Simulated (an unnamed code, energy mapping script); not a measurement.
## CrTe in the zinc-blende structure: J from the energies of magnetic orders

How strongly do the moments of CrTe in the zinc-blende structure couple under HSE06? The plan is to run several orders and fit a Heisenberg model.

Calculated with the unnamed code; HSE06; plane waves, collinear spin, no spin–orbit coupling.

## (1) The structure

It takes space group F-43m (No. 216, cubic). Conventional cell: a = 6.347 Å, b = 6.347 Å, c = 6.347 Å, α = 90.00°, β = 90.00°, γ = 90.00°. Nearest to Cr lie 4 Te at 2.75 Å. Te has 4 Cr at 2.75 Å nearest. zincblende prototype, lattice guessed from radii. Farther neighbours and most contacts between anions are not listed.

Coordinates:

```cif
data_structure
_symmetry_space_group_name_H-M 'P 1'
_symmetry_Int_Tables_number 1
_cell_length_a 4.4882
_cell_length_b 4.4882
_cell_length_c 4.4882
_cell_angle_alpha 60.000
_cell_angle_beta 60.000
_cell_angle_gamma 60.000
_cell_volume 63.93
loop_
_atom_site_label
_atom_site_type_symbol
_atom_site_fract_x
_atom_site_fract_y
_atom_site_fract_z
_atom_site_occupancy
Cr1 Cr 0.00000 0.00000 0.00000 1
Te2 Te 0.25000 0.25000 0.25000 1
```

This cell was built for the study (zincblende prototype, lattice guessed from radii), not taken from an experiment; the compound need not form in this structure.

The cell was relaxed beforehand in the unnamed code under PBE with U = 2.8 eV on Cr d, ortho-atomic projectors, from parallel moments.

Exact exchange localises the open shell without a U to choose, and it is dear.

## (2) Order 1: parallel, cell A of 4 atoms

Each cell gets its own parallel run on the same mesh, so that most of the mesh error cancels in the differences.

Input file input.yaml:

```yaml
crystal:
  lattice:
    - [0.0, -3.173620314, -3.173620314]
    - [-3.173620314, 0.0, -3.173620314]
    - [3.173620314, 3.173620314, -6.347240628]
  atoms:
    - { symbol: Cr, position: [0.5, 0.5, 0.5], spin: 3.0 }
    - { symbol: Cr, position: [0.0, 0.0, 0.0], spin: 3.0 }
    - { symbol: Te, position: [0.125, 0.125, 0.625] }
    - { symbol: Te, position: [0.625, 0.625, 0.125] }
magnetization:
  spin_polarized: true
kpoints:
  mp_grid: { grid: [6, 6, 6] }
hamiltonian:
  xc: hse06
scf:
  occupations: { method: fermi_dirac, width: 0.05 }
output:
  eigenvalues: true
```

On the command line:

```sh
dft run input.yaml --threads 4 --pin off --max-ram 8192MiB --backend cpu --events-out ev --progress --plain --runs-dir out
```

Numbers of over 12 decimals in the logs are rounded to 6 here.

The log of the run:

```text
Engine: dft, aarch64-unknown-linux-gnu
Pseudopotentials: kind: paw
Pseudopotential: Cr, paw, valence charge 14, recommended cutoff 420 eV (normal), Cr.paw
Pseudopotential: Te, paw, valence charge 16, recommended cutoff 420 eV (normal), Te.paw
Functional definition: HSE06
  parameter a = 0.25
  parameter omega = 0.11/bohr
  exchange = pbe_x - a*pbe_x_sr(omega) + a*exact_x_sr(omega)
  correlation = pbe_c
Crystal: 4 atoms, lattice volume = 127.857 Å³
Basis set: ecut = 420 eV, 2467 PW (Γ)
Bands: 40, of which v1, the nominal top of the filled ones, is band 30 counted from 1 (29 counted from 0)
Symmetry: 12 space group operations
Space group: F-43m (ITA 216), of the structure as read, at distance tolerance 5.0e-5 Å
Magnetic group: BNS 216.74 (UNI 1576), of the structure as read, at distance tolerance 5.0e-5 Å
k-points: 32 of 216 (time reversal used)
Non-local potential: Cr, projectors of the file, l = 0: 3, l = 1: 2, l = 2: 3, l = 3: 1
Non-local potential: Te, projectors of the file, l = 0: 2, l = 1: 2, l = 2: 2, l = 3: 2
PAW form: soft (Blöchl's): semilocal exchange-correlation on the pseudo side does not see the compensation charge
PAW frozen core: Cr, regenerated for the run's functional, and the local potential with it (the file was generated under x = pbe(κ = 0.804, μ = 0.219515), c = pbe(β = 0.066725))
PAW frozen core: Te, regenerated for the run's functional, and the local potential with it (the file was generated under x = pbe(κ = 0.804, μ = 0.219515), c = pbe(β = 0.066725))
PAW one-centre angular grid: Cr, 590 points (default); XC on 64 Gauss nodes
PAW one-centre angular grid: Te, 590 points (default); XC on 64 Gauss nodes
Initial density: superposition of atomic densities (chi_scale 0.1, normalization cell)
Starting moments: Σ|m| = 6 μB on 2 of 4 sites
Initial wavefunctions: pseudopotential atomic-orbital guess
Functional: x = pbe(κ = 0.804, μ = 0.219515), c = pbe(β = 0.066725), warm-up for x = pbe(κ = 0.804, μ = 0.219515) + 0.25 (exact − pbe) at short range (hse, ω = 0.207870 Å⁻¹), c = pbe(β = 0.066725); HSE06 as pw.x's `hse` composes it (authors' and Libxc's form: `xc: wpbeh`)
iter 1 solved again at ethr=1.26e-2 eV; its pass at ethr=1.00e-1 eV (dr2=7.58e0 eV) is discarded
SCF iter   1: F=—  HF=-20715.164610 eV  |F-HF|=—  |Δ(HF+E_count)|=         —  Δρ=3.87e-2 (↑3.58e-2 ↓3.87e-2)  dr2=7.86e0  dr2_m=3.03e-1  M=7.734 μB ∫|m|=7.839 μB  β_m=1.00  ethr=1.26e-2  ⟨swp⟩=3.5  Hψ=12447  notcnv=0
preconditioner: auto → Kerker (q_TF=auto, 2.405 Å⁻¹)  [metal: Δε(μ)=0.022 eV  Ē_g=6.758 eV  σ=0.050 eV  W_gap=0.11  n_scr=28 (ndim 8)  ℏωp=16.1 eV  f_vac=0.050  D(μ)=5.93/eV (n_scr^D=48)]
spin=Collinear: Kerker preconditioning applied to the charge; magnetization (m = ρ↑ − ρ↓) channel mixes plain (no charge-response kernel on spin).
SCF iter   2: F=—  HF=-20714.775180 eV  |F-HF|=—  |Δ(HF+E_count)|=   3.89e-1  Δρ=2.35e-2 (↑1.06e-2 ↓2.35e-2)  dr2=1.19e0  dr2_m=2.17e-1  M=8.000 μB ∫|m|=8.447 μB  β_m=1.00  ethr=1.26e-2  ⟨swp⟩=3.4  Hψ=5670  notcnv=0  defer=2
SCF iter   3: F=—  HF=-20714.594756 eV  |F-HF|=—  |Δ(HF+E_count)|=   1.80e-1  Δρ=1.17e-2 (↑1.17e-2 ↓7.67e-3)  dr2=1.93e-1  dr2_m=5.16e-2  M=8.000 μB ∫|m|=8.683 μB  β_m=1.00  ethr=1.99e-3  ⟨swp⟩=4.5  Hψ=6435  notcnv=0  defer=11
SCF iter   4: F=—  HF=-20714.647784 eV  |F-HF|=—  |Δ(HF+E_count)|=   5.30e-2  Δρ=7.70e-3 (↑7.70e-3 ↓3.05e-3)  dr2=1.38e-1  dr2_m=7.99e-3  M=8.000 μB ∫|m|=8.694 μB  β_m=0.30  ethr=3.21e-4  ⟨swp⟩=4.5  Hψ=7544  notcnv=0  defer=4
SCF iter   5: F=—  HF=-20714.714943 eV  |F-HF|=—  |Δ(HF+E_count)|=   6.72e-2  Δρ=3.56e-3 (↑3.56e-3 ↓9.54e-4)  dr2=3.14e-2  dr2_m=3.58e-3  M=8.000 μB ∫|m|=8.780 μB  β_m=1.00  ethr=2.30e-4  ⟨swp⟩=4.1  Hψ=6629  notcnv=0
iter 6 solved again at ethr=3.31e-6 eV; its pass at ethr=5.23e-5 eV (dr2=1.99e-3 eV) is discarded
SCF iter   6: F=—  HF=-20714.750660 eV  |F-HF|=—  |Δ(HF+E_count)|=   3.57e-2  Δρ=4.79e-4 (↑4.79e-4 ↓3.82e-4)  dr2=1.82e-3  dr2_m=4.91e-5  M=8.000 μB ∫|m|=8.784 μB  β_m=1.00  ethr=3.31e-6  ⟨swp⟩=3.2  Hψ=10549  notcnv=0
SCF iter   7: F=—  HF=-20714.778593 eV  |F-HF|=—  |Δ(HF+E_count)|=   2.79e-2  Δρ=8.79e-4 (↑8.79e-4 ↓5.99e-4)  dr2=2.98e-3  dr2_m=4.77e-5  M=8.000 μB ∫|m|=8.785 μB  β_m=0.30  ethr=3.04e-6  ⟨swp⟩=3.0  Hψ=5352  notcnv=0
Mixer restart at iter 7: flushing history
spin-set hold released at iteration 7 (site moments contracting): the magnetisation degrees of freedom join the quasi-Newton model from the next iteration; the mixer history was flushed
[...]
SCF 1 converged in 17 iterations: F = -20714.807739 eV  dr2 = 3.88e-10
  greatest PAW one-centre occupation: 1.000 electrons in one spin orbital (limit 2), on the Cr atom at site 1 (counted from 0), in its partial waves of l = 0
Initial density: handed on by an earlier stage of this run
Starting moments: Σ|m| = 6 μB on 2 of 4 sites; this step starts from the density that it was given
Initial wavefunctions: those handed on with the density
Functional: x = pbe(κ = 0.804, μ = 0.219515) + 0.25 (exact − pbe) at short range (hse, ω = 0.207870 Å⁻¹), c = pbe(β = 0.066725); HSE06 as pw.x's `hse` composes it (authors' and Libxc's form: `xc: wpbeh`)
Exchange kernel: α = 0.2500, screened, ω = 0.2079 Å⁻¹, Wigner–Seitz truncation, v(0) = 1046.9090 eV·Å³, q-mesh 6×6×6, nearest image of the exchange supercell L = 26.93 Å, pair-density grid 27×27×50, without the augmentation charges, whose exchange is taken in its separable form by FFT convolution over the k-point mesh (the finest that the files' search goes to), smooth part of the exact exchange by density-matrix convolution
Frozen-core exchange: fock
[...]
preconditioner: auto → Kerker (q_TF=auto, 2.405 Å⁻¹)  [metal: Δε(μ)=0.023 eV  Ē_g=8.656 eV  σ=0.050 eV  W_gap=0.11  n_scr=28 (ndim 8)  ℏωp=16.1 eV  f_vac=0.106  D(μ)=1.66/eV (n_scr^D=2)]
spin=Collinear: Kerker preconditioning applied to the charge; magnetization (m = ρ↑ − ρ↓) channel mixes plain (no charge-response kernel on spin).
[...]
SCF iter   3: F=—  HF=-20723.144782 eV  |F-HF|=—  |Δ(HF+E_count)|=   1.31e-2  Δρ=4.47e-4 (↑3.97e-4 ↓4.47e-4)  dr2=6.65e-4  dr2_m=9.21e-5  M=8.000 μB ∫|m|=9.431 μB  β_m=0.72  ethr=4.40e-5  ⟨swp⟩=4.2  Hψ=6766  notcnv=0
SCF iter   4: F=—  HF=-20723.145475 eV  |F-HF|=—  |Δ(HF+E_count)|=   6.92e-4  Δρ=4.21e-4 (↑4.21e-4 ↓2.57e-4)  dr2=4.04e-4  dr2_m=4.79e-5  M=8.000 μB ∫|m|=9.439 μB  β_m=0.86  ethr=9.76e-7  ⟨swp⟩=4.1  Hψ=7093  notcnv=0
SCF iter   5: F=—  HF=-20723.145541 eV  |F-HF|=—  |Δ(HF+E_count)|=   6.69e-5  Δρ=2.53e-4 (↑2.53e-4 ↓1.16e-4)  dr2=7.65e-5  dr2_m=3.20e-5  M=8.000 μB ∫|m|=9.448 μB  β_m=0.93  ethr=6.25e-7  ⟨swp⟩=3.9  Hψ=5831  notcnv=0  defer=8
SCF iter   6: F=-20723.145549 eV  HF=-20723.145548 eV  |F-HF|=1.59e-6  |Δ(HF+E_count)|=   6.14e-6  Δρ=6.99e-5 (↑6.99e-5 ↓4.18e-5)  dr2=1.24e-5  dr2_m=2.54e-6  M=8.000 μB ∫|m|=9.452 μB  ethr=1.17e-7  ⟨swp⟩=3.7  Hψ=5659  notcnv=0  defer=4
SCF 2 stopped early in 6 iterations: F = -20723.145549 eV  dr2 = 1.24e-5
  greatest PAW one-centre occupation: 1.001 electrons in one spin orbital (limit 2), on the Cr atom at site 1 (counted from 0), in its partial waves of l = 1
hybrid outer 1: dexx = +7.008e-2 eV, tail = 2.77e-4 eV
Exchange kernel: α = 0.2500, screened, ω = 0.2079 Å⁻¹, Wigner–Seitz truncation, v(0) = 1046.9090 eV·Å³, q-mesh 6×6×6, nearest image of the exchange supercell L = 26.93 Å, pair-density grid 27×27×50, without the augmentation charges, whose exchange is taken in its separable form by FFT convolution over the k-point mesh (the finest that the files' search goes to), smooth part of the exact exchange by density-matrix convolution
Frozen-core exchange: fock
SCF iter   1: F=—  HF=-20723.145330 eV  |F-HF|=—  |Δ(HF+E_count)|=         —  Δρ=6.66e-5 (↑6.66e-5 ↓2.96e-5)  dr2=1.08e-5  dr2_m=1.77e-6  M=8.000 μB ∫|m|=9.452 μB  β_m=0.30  ethr=2.30e-6  ⟨swp⟩=5.5  Hψ=6317  notcnv=0
preconditioner: auto → Kerker (q_TF=auto, 2.405 Å⁻¹)  [metal: Δε(μ)=0.021 eV  Ē_g=8.808 eV  σ=0.050 eV  W_gap=0.10  n_scr=28 (ndim 8)  ℏωp=16.1 eV  f_vac=0.109  D(μ)=1.64/eV (n_scr^D=2)]
spin=Collinear: Kerker preconditioning applied to the charge; magnetization (m = ρ↑ − ρ↓) channel mixes plain (no charge-response kernel on spin).
SCF iter   2: F=—  HF=-20723.145334 eV  |F-HF|=—  |Δ(HF+E_count)|=   3.34e-6  Δρ=4.14e-5 (↑4.14e-5 ↓2.84e-5)  dr2=5.74e-6  dr2_m=8.34e-7  M=8.000 μB ∫|m|=9.452 μB  β_m=0.52  ethr=1.78e-8  ⟨swp⟩=3.7  Hψ=6159  notcnv=0  defer=12
SCF iter   3: F=—  HF=-20723.145334 eV  |F-HF|=—  |Δ(HF+E_count)|=   8.06e-7  Δρ=2.55e-5 (↑2.55e-5 ↓1.20e-5)  dr2=1.39e-6  dr2_m=2.19e-7  M=8.000 μB ∫|m|=9.450 μB  β_m=0.72  ethr=9.53e-9  ⟨swp⟩=3.3  Hψ=5133  notcnv=0  defer=43
SCF iter   4: F=—  HF=-20723.145335 eV  |F-HF|=—  |Δ(HF+E_count)|=   3.10e-7  Δρ=9.06e-6 (↑9.06e-6 ↓7.72e-6)  dr2=6.40e-7  dr2_m=2.85e-8  M=8.000 μB ∫|m|=9.451 μB  β_m=0.79  ethr=2.26e-9  ⟨swp⟩=4.2  Hψ=5978  notcnv=0  defer=20
SCF iter   5: F=—  HF=-20723.145335 eV  |F-HF|=—  |Δ(HF+E_count)|=   2.39e-7  Δρ=3.19e-6 (↑3.19e-6 ↓2.89e-6)  dr2=1.07e-7  dr2_m=5.98e-10  M=8.000 μB ∫|m|=9.450 μB  β_m=0.88  ethr=1.06e-9  ⟨swp⟩=4.1  Hψ=5557  notcnv=0  defer=25
SCF iter   6: F=-20723.145335 eV  HF=-20723.145335 eV  |F-HF|=3.38e-9  |Δ(HF+E_count)|=   8.93e-8  Δρ=2.27e-6 (↑2.27e-6 ↓8.86e-7)  dr2=1.47e-8  dr2_m=1.32e-9  M=8.000 μB ∫|m|=9.450 μB  ethr=1.78e-10  ⟨swp⟩=4.7  Hψ=6277  notcnv=0  defer=36
SCF 3 converged in 6 iterations: F = -20723.145335 eV  dr2 = 1.47e-8
hybrid outer 2: dexx = +3.325e-6 eV, tail = 1.44e-7 eV, Δε = 9.35e-3 eV (about 2.97e-4 eV left of the loop's levels)
this state was not tested for a lower state beside it, because the functional holds exact exchange (a hybrid, or Hartree-Fock), whose exchange loop this test does not read (fock_operator); the stability check (scf.self_checks: high) cannot read this state: a pseudopotential is PAW: the check reads norm-conserving sets alone
hybrid SCF converged: 2 outer / 12 inner (+17 warm-up), last move |dexx| = 3.33e-6 eV, tail = 1.44e-7 eV
Magnetization: 8.0000 μB (34.0000 up, 26.0000 down)
Absolute magnetization: 9.4590 μB (∫|ρ↑−ρ↓|, with the PAW one-centre terms)
Spin contamination: 0.5244 ħ² per cell (⟨S²⟩ above its minimum at these occupations)
Per-site moments (μB) at R_I (Å): [(3.879391, 1.133730), (3.879391, 1.133730), (-0.256869, 1.133730), (-0.256869, 1.133730)]
Free energy (F): -20723.145335 eV
Frozen-core exchange: fock
Harris-Foulkes:  -20723.145335 eV  (|F-HF|=3.38e-9)
Internal energy: -20723.131449 eV  (E = F + TS)
E sigma→0 (E₀):  -20723.138392 eV
Entropy (-TS):   -0.013886 eV (-3.472 meV/atom)
Fermi energy:    6.645610 eV
--- Per-component energies (eV) ---
  E_band       = -1317.270968
  E_kinetic    = 1044.123127
  E_local      = -7130.723315  (includes V_loc(G=0)·N_el)
  E_nonlocal   = -447.672026
  E_hartree    = 3589.907220
  E_xc         = -417.920611
  E_vxc        = -442.508598  (∫ρ·V_xc dr)
  E_exx        = -204.164093  (= α·E_x^exact, valence–valence)
  E_paw        = -11639.440664  (= ΣΔE_a)
  E_vpaw       = -1111.971740  (= ΣTr[D̂ρ^β])
  E_aug_tail   = 0.000361  (compensation charges beyond the density's cutoff)
  E_ewald      = -5516.497575
  E_core_change = -0.743874  (= ΣΔE_core)
  E_smearing   = -0.013886  (= −TS)
  E_closure    = -0.000000  (closes the sum)
  Σ components = -20723.145335   (vs F -20723.145335, Δ=0.00e0)
--- Band table (eV; the first three rows and the last of 64) ---
  k-point 0 ↑: bands = [... 26 lower, 4.3122, 4.3122, 4.4912, 4.4912, 5.0354, 7.3175, 7.3175, 8.6763, ... 6 higher]
  k-point 1 ↑: bands = [... 26 lower, 4.3117, 4.3117, 4.4628, 4.4628, 5.1818, 7.4049, 7.4049, 8.0182, ... 6 higher]
  k-point 2 ↑: bands = [... 26 lower, 4.3173, 4.3173, 4.4002, 4.4002, 5.6125, 7.1322, 7.6401, 7.6401, ... 6 higher]
  k-point 31 ↓: bands = [... 26 lower, 9.5746, 9.5746, 10.4685, 10.4685, 10.8380, 10.8380, 11.6673, 11.6673, ... 6 higher]
```

It took 3.4 min on 4 threads of Arm Neoverse V1, shared host; peak memory 5.8 GiB; 13 min of CPU time.

In the SCF lines HF is the Harris–Foulkes energy and dr2 the Hartree energy of the density residual, in eV; the loop may stop once dr2 is under the threshold and the program's other checks hold. Hψ counts applications of the Hamiltonian.

Spin moment in the sphere by atom:

```csv
atom,spin moment in the sphere (μB)
Cr1,3.88
Cr2,3.88
Te3,-0.26
Te4,-0.26
```

The run ends ferromagnetic.

## (3) Compensated +− start in cell A (4 atoms)

This order reverses 6 of the 12 neighbours at 4.49 Å and 6 of the 6 neighbours at 6.35 Å, counted for an average magnetic atom.

Edit input.yaml of step 2 so:

```diff
@@ -7,3 +7,3 @@
     - { symbol: Cr, position: [0.5, 0.5, 0.5], spin: 3.0 }
-    - { symbol: Cr, position: [0.0, 0.0, 0.0], spin: 3.0 }
+    - { symbol: Cr, position: [0.0, 0.0, 0.0], spin: -3.0 }
     - { symbol: Te, position: [0.125, 0.125, 0.625] }
```

The log of the run:

```text
[...]
Crystal: 4 atoms, lattice volume = 127.857 Å³
Basis set: ecut = 420 eV, 2467 PW (Γ)
Bands: 40, of which v1, the nominal top of the filled ones, is band 30 counted from 1 (29 counted from 0)
Symmetry: 6 space group operations
[...]
k-points: 32 of 216 (time reversal used)
[...]
Starting moments: Σ|m| = 6 μB on 2 of 4 sites
Starting magnetic order: antiferromagnet; a translation exchanges its spin sublattices: spin-degenerate at every k-point
[...]
the translation (0.5, 0.5, 0.5) carries every atom to within crystal.symmetry.tolerance of an atom of its element with the starting moment reversed, but both spin channels are solved: under a hybrid functional one channel is solved only on norm-conserving pseudopotentials (hamiltonian.pseudopotentials.kind)
[...]
SCF iter  14: F=—  HF=-20714.499420 eV  |F-HF|=—  |Δ(HF+E_count)|=   2.72e-4  Δρ=5.77e-5 (↑4.47e-5 ↓5.77e-5)  dr2=1.17e-6  dr2_m=2.91e-6  M=-0.001 μB ∫|m|=8.320 μB  β_m=0.30  ethr=1.93e-9  ⟨swp⟩=3.0  Hψ=9479  notcnv=0  defer=1
[...]
spin-set hold released at iteration 14 (settled: charge residual and site-moment steps within their bounds): the magnetisation degrees of freedom join the quasi-Newton model from the next iteration; the mixer history was flushed
SCF iter  15: F=—  HF=-20714.499557 eV  |F-HF|=—  |Δ(HF+E_count)|=   1.37e-4  Δρ=7.18e-5 (↑7.18e-5 ↓4.62e-5)  dr2=2.05e-6  dr2_m=3.90e-6  M=0.000 μB ∫|m|=8.321 μB  β_m=0.65  ethr=1.93e-9  ⟨swp⟩=3.8  Hψ=5744  notcnv=0  defer=1
[...]
SCF iter  22: F=-20714.499695 eV  HF=-20714.499695 eV  |F-HF|=9.46e-11  |Δ(HF+E_count)|=   1.87e-9  Δρ=2.28e-7 (↑2.28e-7 ↓1.85e-7)  dr2=1.84e-10  dr2_m=1.77e-11  M=-0.000 μB ∫|m|=8.324 μB  ethr=2.85e-12  ⟨swp⟩=3.2  Hψ=5894  notcnv=0
SCF 1 converged in 22 iterations: F = -20714.499695 eV  dr2 = 1.84e-10
[...]
Frozen-core exchange: fock
[...]
SCF 2 stopped early in 7 iterations: F = -20722.744501 eV  dr2 = 8.22e-5
[...]
hybrid outer 1: dexx = +2.257e-1 eV, tail = 1.02e-3 eV
[...]
Frozen-core exchange: fock
[...]
SCF 3 converged in 8 iterations: F = -20722.743664 eV  dr2 = 3.38e-8
[...]
Magnetization: -0.0000 μB (30.0000 up, 30.0000 down)
Absolute magnetization: 9.0378 μB (∫|ρ↑−ρ↓|, with the PAW one-centre terms)
[...]
Per-site moments (μB) at R_I (Å): [(3.797191, 1.133730), (-3.797219, 1.133730), (-0.175726, 1.133730), (0.175719, 1.133730)]
Free energy (F): -20722.743665 eV
Frozen-core exchange: fock
[...]
Internal energy: -20722.717746 eV  (E = F + TS)
E sigma→0 (E₀):  -20722.730706 eV
Entropy (-TS):   -0.025919 eV (-6.480 meV/atom)
Fermi energy:    6.454935 eV
[...]
--- Band table (eV; the first three rows and the last of 64) ---
  k-point 0 ↑: bands = [... 26 lower, 4.8912, 4.8912, 6.5191, 8.0714, 8.0714, 9.3923, 10.6175, 10.7079, ... 6 higher]
  k-point 1 ↑: bands = [... 26 lower, 4.8801, 4.8801, 6.3282, 8.0642, 8.0642, 9.6306, 10.6786, 10.7360, ... 6 higher]
  k-point 2 ↑: bands = [... 26 lower, 4.8574, 4.8574, 5.9915, 8.0500, 8.0500, 10.0501, 10.7918, 10.7918, ... 6 higher]
  k-point 31 ↓: bands = [... 26 lower, 4.3556, 4.9341, 5.2997, 5.7416, 5.9185, 9.6379, 10.1756, 10.7137, ... 6 higher]
```

Wall time 4.2 min (4 threads); peak memory 5.8 GiB; 16 min of CPU time.

Spin moment in the sphere by atom:

```csv
atom,spin moment in the sphere (μB)
Cr1,3.80
Cr2,-3.80
Te3,-0.18
Te4,0.18
```

The run ends antiferromagnetic, 203.84 meV a magnetic atom above the parallel order of its cell (energies taken at zero occupation width, not the printed F).

[end of part 1 of 2]

[Logs and program files are shortened in this print: banners, set-up blocks, solver, clock and traceback lines can be left out without a mark of their own.]

[Logs are printed without paths, hosts, clocks, repeated set-up lines and the standing remarks that a program may print on its own settings, such as how far it seeks lower states.]

[Hosts, paths, dates, database ids (printed as entryN), source tags and the programs' standing remarks are cut or masked in the printed files.]

[Where a cell is said to come from a database of computed structures, the database is the Materials Project.]
